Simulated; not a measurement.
# (ZnS)3(ZnSe)1 [0001] superlattice, started as wurtzite: phonons and vibrational spectra, part 2 of 3

Task: relax (ZnS)3(ZnSe)1 [0001] superlattice, started as wurtzite, then find its harmonic phonons.

DFT LDA, scalar-relativistic, plane waves, PAW.

So far. Step 4 (Relaxing to small forces for the phonons): The largest force component left is 0.12 meV/Å and the pressure is 0.000 GPa, within the tolerances set. The cell now holds 19.31 Å³/atom. The relaxed cell has a = 3.785, c = 12.450 Å (conventional setting).

The structure was built from a prototype and need not be the compound's stable phase.

## 5. Zone-centre response

The zone centre is the only wavevector solved here; it holds the modes that light can see, as far as symmetry allows. The response to a homogeneous field gives the Born charges and the dielectric tensor, and its change with displacement the Raman tensors.

input.yaml

```yaml
crystal:
  lattice:
    - [3.7850144874, 0.0, 0.0]
    - [-1.8925072437, 3.2779186997, 0.0]
    - [0.0, 0.0, 12.4501404552]
  atoms:
    - { symbol: S, position: [0.3333333333, 0.6666666667, 0.1928111904] }
    - { symbol: S, position: [0.6666666667, 0.3333333333, 0.4375898878] }
    - { symbol: S, position: [0.3333333333, 0.6666666667, 0.6824964697] }
    - { symbol: Se, position: [0.6666666667, 0.3333333333, 0.9356231008] }
    - { symbol: Zn, position: [0.3333333333, 0.6666666667, 0.0090710782] }
    - { symbol: Zn, position: [0.6666666667, 0.3333333333, 0.2527876509] }
    - { symbol: Zn, position: [0.3333333333, 0.6666666667, 0.4976669959] }
    - { symbol: Zn, position: [0.6666666667, 0.3333333333, 0.7419536262] }
kpoints:
  mp_grid: { grid: [9, 9, 2] }
hamiltonian:
  xc: lda
scf:
  occupations: { method: fixed }
output:
  eigenvalues: true
phonons:
  method: dfpt
  dielectric: true
  rigid_motions: translations
  raman: true
```

On the command line:

```console
$ dft run input.yaml --threads 4 --pin off --max-ram 14336MiB --backend cpu --events-out ev --progress --plain --runs-dir out
```

Numbers of over 12 decimals in the logs are rounded to 6 here.

What it wrote:

```text
[...]
Crystal: 8 atoms, lattice volume = 154.469 Å³
Basis set: ecut = 420 eV, 3041 PW (Γ), exchange–correlation on 54×54×180 points (8 copies of the dense FFT grid, shifted against one another)
Bands: 50, of which v1, the nominal top of the filled ones, is band 41 counted from 1 (40 counted from 0)
Symmetry: 6 space group operations
k-points: 50 of 162 (irreducible under 2 space group operations, time reversal used)
[...]
SCF iter   1: F=—  HF=-20983.085076 eV  |F-HF|=—  |Δ(HF+E_count)|=         —  Δρ=6.67e-3  dr2=5.76e-2  ethr=1.77e-3  ⟨swp⟩=4.4  Hψ=9092  notcnv=0  defer=291
[...]
SCF iter  11: F=-20983.065598 eV  HF=-20983.065598 eV  |F-HF|=3.64e-11  |Δ(HF+E_count)|=  1.31e-10  Δρ=2.15e-7  dr2=6.81e-11  ethr=1.00e-12  ⟨swp⟩=14.1  Hψ=16915  notcnv=0
SCF 1 converged in 11 iterations: F = -20983.065598 eV  dr2 = 6.81e-11
[...]
NSCF: frozen V_eff on 4 k-points
DFPT response loops at Γ: preconditioner auto → Resta (q_TF=auto, 2.455 Å⁻¹)  ε∞=6.1 (no band partly filled); β = 1.00, the filter's whole step (`scf.mixing.beta` (0.50) is not read by the response loops at its default; to damp them type it under 1.00, their step now; it binds the ground state too); Broyden in place of MSR1
── the response to a field inside a basis, on 12×12×4 k-points: an SCF that follows is theirs, and a resumed run solves both again ──
Bands: 42, of which v1, the nominal top of the filled ones, is band 41 counted from 1 (40 counted from 0)
k-points: 156
[...]
Eigensolver: Dense (156 Hₖ)
SCF iter   1: F=—  HF=-20982.797558 eV  |F-HF|=—  |Δ(HF+E_count)|=         —  Δρ=6.87e-4  dr2=2.67e-4  ethr=1.00e-1
[...]
SCF iter  10: F=-20982.797451 eV  HF=-20982.797451 eV  |F-HF|=6.91e-11  |Δ(HF+E_count)|=  4.37e-11  Δρ=2.23e-7  dr2=6.02e-11  ethr=1.00e-12
SCF 1 converged in 10 iterations: F = -20982.797451 eV  dr2 = 6.02e-11
[...]
WARN: field response: ε∞ stands inside a basis, on 12×12×4 points; the force constants stand on the 9×9×2 k-mesh, whose period is 9.86 times the interband length at k = (0.0000, 0.0000, 0.0000), direct gap 1.627 eV, under 14: take them and everything formed from them as unconverged, and compare with a denser kpoints.mp_grid
SCF converged after 11 iterations
Free energy (F): -20983.065598 eV
[...]
Internal energy: -20983.065598 eV  (E = F + TS)
E sigma→0 (E₀):  -20983.065598 eV
Fermi energy:    6.888513 eV
[...]
--- Band table (eV; the first three rows and the last of 50) ---
  k-point 0: bands = [... 37 lower, 6.1438, 6.4586, 6.8885, 6.8885, 8.5153, 9.3271, 9.7471, 10.1735, ... 5 higher]
  k-point 1: bands = [... 37 lower, 6.2290, 6.2290, 6.8681, 6.8681, 9.3635, 9.3863, 9.4698, 9.9380, ... 5 higher]
  k-point 2: bands = [... 37 lower, 5.9890, 6.0273, 6.3522, 6.7327, 9.2269, 9.9404, 10.3219, 10.8122, ... 5 higher]
  k-point 49: bands = [... 37 lower, 4.6087, 4.9149, 5.2635, 5.4457, 10.6971, 10.8189, 11.3125, 11.4323, ... 5 higher]
--- Phonons (Γ-DFPT): 16 representative perturbations + reference, on 50 of 162 k-points (Σ response iterations 60) ---
  k mesh reduced under 2 symmetry operations, with k and −k counted as one. Each operation leaves every solved perturbation unchanged. A smaller set is not considered because the run solves the response to a homogeneous field
  ASR residual: 1.784e-4 → 0.000e0 eV/Å²; symmetrization residual: 4.177e-5 eV/Å²
  ASR residual per site (eV/Å²): 7.94e-5 1.20e-4 4.18e-5 1.78e-4 4.16e-5 2.61e-5 1.58e-4 2.84e-5
  Γ frequencies (cm⁻¹): 0.00 0.00 0.00 49.09 49.09 56.14 56.14 67.68 67.68 133.71 144.10 195.82 233.78 233.78 237.18 284.27 284.27 286.52 286.52 289.34 289.34 301.76 342.27 345.81
  ε∞ (high-frequency dielectric tensor):
        6.379211     0.000000     0.000000
       -0.000000     6.379211    -0.000000
        0.000000    -0.000000     6.491123
  ε⁰ (static dielectric tensor: ions relaxed, cell fixed):
        8.818034     0.000000    -0.000000
        0.000000     8.818034     0.000000
       -0.000000     0.000000     9.317143
  ε⁰ − ε∞ (ionic part):
        2.438824     0.000000    -0.000000
        0.000000     2.438824     0.000000
       -0.000000     0.000000     2.826020
  softest optical mode at Γ: 49.09 cm⁻¹; the repairs (sum rule, projections) moved no ω² at Γ by more than (3.09 cm⁻¹)²
  Born effective charges Z* (e; rows j = field, columns β = displacement):
    site 0:
        -1.88477    0.00000    0.00000
         0.00000   -1.88477    0.00000
         0.00000    0.00000   -2.01127
    site 1:
        -1.88026    0.00000    0.00000
        -0.00000   -1.88026   -0.00000
        -0.00000   -0.00000   -2.05502
    site 2:
        -1.89144   -0.00000    0.00000
         0.00000   -1.89144    0.00000
         0.00000    0.00000   -2.03623
    site 3:
        -1.74490    0.00000    0.00000
         0.00000   -1.74490   -0.00000
         0.00000   -0.00000   -1.78579
    site 4:
         1.81753    0.00000    0.00000
        -0.00000    1.81753    0.00000
         0.00000    0.00000    1.81310
    site 5:
         1.87559   -0.00000   -0.00000
        -0.00000    1.87559   -0.00000
         0.00000   -0.00000    2.03625
    site 6:
         1.87236   -0.00000    0.00000
         0.00000    1.87236    0.00000
         0.00000    0.00000    2.03650
    site 7:
         1.83589   -0.00000    0.00000
         0.00000    1.83589   -0.00000
         0.00000   -0.00000    2.00246
  Z* charge neutrality: 2.938e-2 e pre-enforcement
  solved inside a basis spanned on kpoints, on 12×12×4 k-points transformed towards the longest dipole: ε∞ is read to err by 4.4e-2, Z* by 2.8e-2 e (field_mesh: kpoints solves on kpoints); Z* is corrected for what the basis lacks
  Raman tensors (in the event stream and the table raman_tensors.tsv): an entry may err by 5.8e-1 Å², one of the second-order susceptibility by 4.5e0 pm/V (basis, points and sum rule); their sum over the sites missed zero by 1.101e-2 Å² ahead of its enforcement
  optical modes at Γ without the LO–TO term, one row a degenerate level:
      ω (cm⁻¹)  modes    IR ((D/Å)²/amu)  static Raman (Å⁴/amu)  depolarisation
         49.09      2             0.0002                 0.0189           0.750
         56.14      2             0.0004                 0.0600           0.750
         67.68      2             0.0001                 0.0189           0.750
        133.71      1             0.0348                 0.2881           0.007
        144.10      1             0.0365                 5.5722           0.000
        195.82      1             0.0498                 5.2987           0.000
        233.78      2             3.8518                 0.0079           0.750
        237.18      1             4.7576                 0.5200           0.006
        284.27      2            19.5870                 3.4086           0.750
        286.52      2             0.3059                 0.3773           0.750
        289.34      2             3.0502                 6.7021           0.750
        301.76      1            10.4561                 3.8333           0.284
        342.27      1             0.0069                 1.8530           0.004
        345.81      1             0.0252                 2.5774           0.004
  optical modes at Γ + LO–TO along q̂ = [1.0000, 0.0000, 0.0000]:
      ω (cm⁻¹)  modes    IR ((D/Å)²/amu)  static Raman (Å⁴/amu)  depolarisation
         49.09      1             0.0001                 0.0095           0.750
         49.09      1             0.0000                 0.0088           0.750
         56.14      1             0.0002                 0.0300           0.750
         56.14      1             0.0001                 0.0303           0.750
         67.68      1             0.0001                 0.0094           0.750
         67.68      1             0.0000                 0.0091           0.750
        133.71      1             0.0348                 0.2881           0.007
        144.10      1             0.0365                 5.5722           0.000
        195.82      1             0.0498                 5.2987           0.000
        233.78      1             1.9259                 0.0040           0.750
        237.18      1             4.7576                 0.5200           0.006
        238.17      1             0.4547                 0.2792           0.750
        284.27      1             9.7935                 1.7043           0.750
        286.48      1             0.0008                 0.0628           0.750
        286.52      1             0.1530                 0.1886           0.750
        288.62      1             0.0204                 2.6855           0.750
        289.34      1             1.5251                 3.3510           0.750
        301.76      1            10.4561                 3.8333           0.284
        328.90      1            12.9218                 0.8492           0.750
        342.27      1             0.0069                 1.8530           0.004
        345.81      1             0.0252                 2.5774           0.004
  optical modes at Γ + LO–TO along q̂ = [0.0000, 1.0000, 0.0000]:
      ω (cm⁻¹)  modes    IR ((D/Å)²/amu)  static Raman (Å⁴/amu)  depolarisation
         49.09      1             0.0001                 0.0095           0.750
         49.09      1             0.0000                 0.0088           0.750
         56.14      1             0.0002                 0.0300           0.750
         56.14      1             0.0001                 0.0303           0.750
         67.68      1             0.0001                 0.0094           0.750
[...]
optical modes at Γ + LO–TO along q̂ = [0.0000, 0.0000, 1.0000]:
      ω (cm⁻¹)  modes    IR ((D/Å)²/amu)  static Raman (Å⁴/amu)  depolarisation
[...]
67.68      2             0.0001                 0.0189           0.750
        133.88      1             0.0135                 0.3430           0.055
        144.27      1             0.0145                 5.6607           0.002
        195.95      1             0.0127                 5.4850           0.001
        233.78      2             3.8518                 0.0079           0.750
        249.02      1             1.4145                 2.7493           0.572
        284.27      2            19.5870                 3.4086           0.750
        286.52      2             0.3059                 0.3773           0.750
        289.34      2             3.0502                 6.7021           0.750
        341.41      1             5.4834                10.5199           0.119
        343.08      1             4.8856                 3.0124           0.395
        346.86      1             3.5426                 1.4980           0.571
```

The job ended after 24 min (4 threads of AMD EPYC 9R14 (Zen 4), shared host; peak memory 4.5 GiB; 90 min of CPU time).

This step gave:

* sum-rule residual before enforcement: 1.78e-4 eV/Å²
* miss of the charge sum rule: 0.02938 e
* estimated error of the dielectric tensor: 0.04400
* estimated error of the Born charges: 0.02815 e
* point group: 3m
* highest optical mode at the zone centre (no LO-TO term): 345.8 cm⁻¹
* lowest optical zone-centre mode: 49.09 cm⁻¹
* mean high-frequency dielectric constant: 6.417
* largest Born charge (third of the trace): -1.940 e
* mean static dielectric constant: 8.984
* top of the zone-centre spectrum with the field: 346.9 cm⁻¹

Without the LO-TO term. Patterns of degenerate modes are one choice out of their space. Modes at Γ, with each element's share of the kinetic energy:

```
mode  frequency (cm⁻¹)  symmetry  S %  Se %  Zn %
   1               0.0  acoustic   22    18    60
   2               0.0  acoustic   22    18    60
   3               0.0  acoustic   22    18    60
   4              49.1         E   12    31    57
   5              49.1         E   12    31    57
   6              56.1         E   28     1    71
   7              56.1         E   28     1    71
   8              67.7         E   25     2    73
   9              67.7         E   25     2    73
  10             133.7        A1   11    26    64
  11             144.1        A1   21     0    79
  12             195.8        A1    4     1    95
  13             233.8         E    0    47    53
  14             233.8         E    0    47    53
  15             237.2        A1    4    51    45
  16             284.3         E   69     0    31
  17             284.3         E   69     0    31
  18             286.5         E   71     0    29
  19             286.5         E   71     0    29
  20             289.3         E   73     0    27
  21             289.3         E   73     0    27
  22             301.8        A1   70     4    26
  23             342.3        A1   83     0    17
  24             345.8        A1   86     0    14
```

Displacements in mode 5 (49.1 cm⁻¹), the largest set to 1:
```
S1  -0.11 -0.07  0.00
S2  -0.77 -0.48  0.00
S3  -0.48 -0.30  0.00
Se4  0.94  0.60  0.00
Zn5  1.00  0.63  0.00
Zn6 -0.16 -0.10  0.00
Zn7 -0.82 -0.52  0.00
Zn8 -0.49 -0.31  0.00
```

Displacements in mode 17 (284.3 cm⁻¹), the largest set to 1:
```
S1   0.01  0.75  0.00
S2   0.01  1.00  0.00
S3   0.00  0.29  0.00
Se4  0.00  0.00  0.00
Zn5  0.00 -0.03  0.00
Zn6  0.00 -0.37  0.00
Zn7 -0.01 -0.46  0.00
Zn8  0.00 -0.14  0.00
```

Optical modes at the zone centre, without and with the macroscopic field of the longitudinal modes; each column is sorted by frequency, so a row need not hold one and the same mode. Modes with and without the field, by row:

```
rank among optical modes  no field (cm⁻¹)  q along (1, 0, 0) (cm⁻¹)  q along (0, 0, 1) (cm⁻¹)
                       1             49.1                      49.1                      49.1
                       2             49.1                      49.1                      49.1
                       3             56.1                      56.1                      56.1
                       4             56.1                      56.1                      56.1
                       5             67.7                      67.7                      67.7
                       6             67.7                      67.7                      67.7
                       7            133.7                     133.7                     133.9
                       8            144.1                     144.1                     144.3
                       9            195.8                     195.8                     195.9
                      10            233.8                     233.8                     233.8
                      11            233.8                     237.2                     233.8
                      12            237.2                     238.2                       249
                      13            284.3                     284.3                     284.3
                      14            284.3                     286.5                     284.3
                      15            286.5                     286.5                     286.5
                      16            286.5                     288.6                     286.5
                      17            289.3                     289.3                     289.3
                      18            289.3                     301.8                     289.3
                      19            301.8                     328.9                     341.4
                      20            342.3                     342.3                     343.1
                      21            345.8                     345.8                     346.9
```

Born charge (rows field, columns displacement) (e), principal values of the symmetric part by kind of site:

```csv
atom,atoms with these values,low,middle,high,mean
S1,1,-2.01,-1.88,-1.88,-1.93
S2,2,-2.06,-1.88,-1.88,-1.94
Se4,1,-1.79,-1.74,-1.74,-1.76
Zn5,1,1.81,1.82,1.82,1.82
Zn6,2,1.88,1.88,2.04,1.93
Zn8,1,1.84,1.84,2.00,1.89
```

In full for Zn5:

```
1.82 0.00 0.00
0.00 1.82 0.00
0.00 0.00 1.81
```

High-frequency dielectric tensor:

```
6.38 0.00 0.00
0.00 6.38 0.00
0.00 0.00 6.49
```

Static dielectric tensor (ions relaxed, fixed cell):

```
8.82 0.00 0.00
0.00 8.82 0.00
0.00 0.00 9.32
```

Transverse modes. Lines of the infrared spectrum (strongest = 100):

```
position (cm⁻¹)  label  relative intensity
             49      E                 0.0
             56      E                 0.0
             68      E                 0.0
            134     A1                 0.2
            144     A1                 0.2
            196     A1                 0.3
            234      E                  20
            237     A1                  24
            284      E                 100
            286      E                 1.6
            289      E                  16
            302     A1                  53
            342     A1                 0.0
            346     A1                 0.1
```

(Continued in part 3 of 3.)

[Logs are printed without paths, hosts, clocks, repeated set-up lines and the standing remarks that a program may print on its own settings, such as how far it seeks lower states.]

[Hosts, paths, dates, database ids (printed as entryN), source tags and the programs' standing remarks are cut or masked in the printed files.]
